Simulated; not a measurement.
## From the built cell to a ladder of functionals: random rock-salt alloy of AgBr and NaBr

Question: how much do forces, bonds and gap change on relaxation, and how much more on changing the functional?

Main program and level: unnamed code; Kohn-Sham DFT, PBE, PAW, plane waves; other functionals as single points.

## (1) Set-up

The cell holds 64 atoms: 21 Ag, 32 Br and 11 Na. Cell: a = 11.688 Å, b = 11.688 Å, c = 11.688 Å, α = 90.0°, β = 90.0°, γ = 90.0°. Rock-salt AgBr, 2 x 2 x 2 conventional cells, 11 of 32 Ag sites given to Na at random (x = 0.344), lattice by Vegard's rule (a = 5.844 A); not relaxed, displaced by a Gaussian of 0.02 A.

## (2) The script

The script builds the cell with ASE, from fixed seeds where it draws at random, so the run can be repeated from this text alone. Only Γ is sampled; the cell is 11.6 Å or more across in its periodic directions. A smearing of 0.05 eV is typed, for levels that come near the Fermi level; it changes nothing where a wide gap is open. No cutoff is typed, so the potentials' recommended one is used (420 eV, 500 eV under r2SCAN). Relaxations have a force tolerance of 0.05 eV/Å and at most 150 steps, at fixed cell. Other functionals then run as single points, where residual forces and pressure hint at how far their own minimum lies, scaled by the stiffness.

Input file workflow.py:

```python
import time
import warnings
import numpy as np
from ase.build import bulk
from ase.neighborlist import neighbor_list
import dft as az

warnings.simplefilter("ignore", az.DeckWarning)
u = bulk('AgBr', 'rocksalt', a=5.8438, cubic=True)
atoms = u.repeat([2, 2, 2])
rng = np.random.default_rng(50252)
sites = rng.permutation([a.index for a in atoms if a.symbol == 'Ag'])
new = ['Na'] * 11
for k, e in zip(sites, new): atoms[k].symbol = e
atoms.rattle(0.02, seed=50252)
atoms.wrap()
bond_cut = {('Br', 'Ag'): 3.38, ('Br', 'Na'): 3.38}  # longest bond (A)
print(f"{len(atoms)} atoms ({atoms.get_chemical_formula()}), volume {atoms.get_volume():.1f} A^3")

def setup(atoms):
    return (
        az.Crystal.from_ase(atoms)
        .calculation()
        .functional("pbe")
        .kpoints(1, 1, 1)
        .occupations("gaussian", width=0.05)
    )

def relaxed(atoms):
    steps = []
    calc = setup(atoms).relax(force_tolerance=0.05, max_steps=150).forces()
    keep = lambda event: steps.append(event["data"]) if event["event"] == "relax_step" and event["data"].get("accepted", True) else None
    try:
        az.Session.from_yaml(calc.to_yaml()).plan(threads=4).execute(on_event=keep)
    except az.NonConvergedError as error:
        print("relaxation stopped at the step limit:", str(error).split(". ")[0])
    final = atoms.copy()
    if steps[-1].get("cell"):
        final.set_cell(steps[-1]["cell"]["cell_ang"])
    final.positions = steps[-1]["positions_ang"]
    print(f"{len(steps)} steps, energy change {steps[-1]['lagrangian_ev'] - steps[0]['lagrangian_ev']:+.3f} eV, largest force component {steps[-1]['allowed_force_max_ev_ang']:.3f} eV/A", flush=True)
    return final

def gap_of(report):
    e = np.concatenate(report["eigenvalues_ev"]); f = np.concatenate(report["occupations"])
    f = f / f.max()  # a half-filled level counts on both sides, so the gap is then zero
    return e[f > 0.3].max(), e[f < 0.7].min()

free = atoms.copy()
free.set_constraint()
before = setup(free).forces().band_table().stress().run(threads=4).report
start = time.time()
final = relaxed(atoms)
final.set_constraint()
print(f"relaxation took {time.time() - start:.0f} s; cell now", final.cell.cellpar().round(3))
after = setup(final).forces().band_table().stress().run(threads=4).report
print("              F (eV/atom)  largest force  gap (eV)  P (GPa)")
for name, r in (("as built", before), ("relaxed", after)):
    homo, lumo = gap_of(r)
    print(f"{name:12s} {r['free_energy_ev'] / len(atoms):12.5f} {np.linalg.norm(r['forces_ev_ang'], axis=1).max():14.3f} {max(lumo - homo, 0):9.3f} {np.trace(r['stress_gpa']) / 3:8.2f}")

def bonds(a):
    i, j, d = neighbor_list("ijd", a, bond_cut)
    pair = np.array(["-".join(sorted(p)) for p in zip(np.array(a.symbols)[i], np.array(a.symbols)[j])])
    return {str(p): (int((pair == p).sum() // 2), round(float(d[pair == p].mean()), 3), round(float(d[pair == p].std()), 3)) for p in sorted(set(pair))}

print("bonds as built (count, mean, spread):", bonds(atoms))
print("bonds relaxed:                       ", bonds(final))
print("other functionals on the relaxed geometry")
print("    functional  rms force (eV/A)  gap (eV)  P (GPa)  time (s)")
for xc, vdw in [("revpbe", "d3bj"), ("pbesol", None), ("r2scan", "d4")]:
    start = time.time()
    try:
        r = setup(final).functional(xc, dispersion=vdw or 'none').forces().band_table().stress().run(threads=4).report
    except az.DftError as error:
        print(xc, 'failed:', str(error)[:110])
        continue
    homo, lumo = gap_of(r)
    print(f"{xc + ('+' + vdw if vdw else ''):>14s} {np.sqrt(np.mean(np.square(r['forces_ev_ang']))):17.3f} {max(lumo - homo, 0):9.3f} {np.trace(r['stress_gpa']) / 3:8.2f} {time.time() - start:9.1f}", flush=True)
```

The run is started by

```console
python workflow.py
```

The log of the run:

```text
64 atoms (Ag21Br32Na11), volume 1596.5 A^3
3 steps, energy change -0.183 eV, largest force component 0.009 eV/A
relaxation took 38 s; cell now [11.688 11.688 11.688 90.    90.    90.   ]
              F (eV/atom)  largest force  gap (eV)  P (GPa)
as built      -4138.45907          0.281     1.211     1.06
relaxed       -4138.46193          0.009     1.222     1.14
bonds as built (count, mean, spread): {'Ag-Br': (126, 2.922, 0.027), 'Br-Na': (66, 2.923, 0.026)}
bonds relaxed:                        {'Ag-Br': (126, 2.909, 0.019), 'Br-Na': (66, 2.947, 0.023)}
other functionals on the relaxed geometry
    functional  rms force (eV/A)  gap (eV)  P (GPa)  time (s)
   revpbe+d3bj             0.014     1.359    -1.12      18.8
        pbesol             0.062     1.066    -1.65      17.4
     r2scan+d4             0.009     1.833    -0.59      47.2
```

The job ended after 2.6 min (4 threads of Arm Neoverse V2, shared host; peak memory 4.7 GiB).

## (3) Looking at the results

The atoms that moved most (Å):

```
atom      dx      dy      dz  length
Br60   0.013  -0.020   0.101   0.104
Na63   0.027   0.053   0.084   0.103
Ag55  -0.059  -0.046   0.067   0.101
Na23  -0.077   0.014  -0.042   0.089
Br34   0.000  -0.071   0.047   0.085
Br26   0.001  -0.025   0.080   0.084
Br36   0.060  -0.022   0.049   0.081
 Br6  -0.073  -0.012  -0.022   0.077
```

These labels count atoms from 1, where the script counts from 0.

## (4) What came out

| Property | Result |
| --- | --- |
| energy gained by relaxing | 2.86 meV/atom |
| largest force | 0.28 → 0.0092 eV/Å |
| gap on the mesh | 1.21 → 1.22 eV |
| pressure | 1.06 → 1.14 GPa |
| residual force on the relaxed geometry | 0.0093 eV/Å (r2SCAN+D4) to 0.062 eV/Å (PBEsol) |
| gap under the other functionals | 1.07 eV (PBEsol) to 1.83 eV (r2SCAN+D4) |
| pressure under the other functionals | -1.6 GPa (PBEsol) to -0.6 GPa (r2SCAN+D4), against 1.1 GPa for the relaxing one |

What this shows: Relaxing lowers the energy by 2.87 meV/atom over 3 accepted steps, the start counted, which includes undoing the random displacements of the start. Mean bond lengths within the typed cutoffs (spread in brackets): Ag-Br 2.922 (0.027) → 2.909 (0.019) Å; Br-Na 2.923 (0.026) → 2.947 (0.023) Å. Relaxing leaves the gap within 0.03 eV of its first value. On that geometry PBEsol leaves the largest residual forces, 0.062 eV/Å r.m.s. against 0.0026 for the functional that relaxed it. The other functionals move the gap by up to 0.61 eV, against 0.011 eV for the relaxation. Part of the relaxation's effect on the gap and on the spread of bonds only undoes the random displacements. Unless the band edges fold onto the sampled k-points, the gap at this level is narrower than the printed one, by up to an eV in wide bands, and a small gap may close. Local and semilocal functionals put gaps too low. The library's default PAW files were made with PBE and serve all functionals here, which enters the differences, as does r2SCAN's higher cutoff. Spin–orbit coupling is left out, and it can shift gaps where Br states form a band edge.

[Logs are printed without paths, hosts, clocks, repeated set-up lines and the standing remarks that a program may print on its own settings, such as how far it seeks lower states.]

[Hosts, paths, dates, database ids (printed as entryN), source tags and the programs' standing remarks are cut or masked in the printed files.]

[Scripts of this kind were picked in part by their result: those with far moves, changed bonds, near-zero gaps or large misses at database cells are mostly left out.]
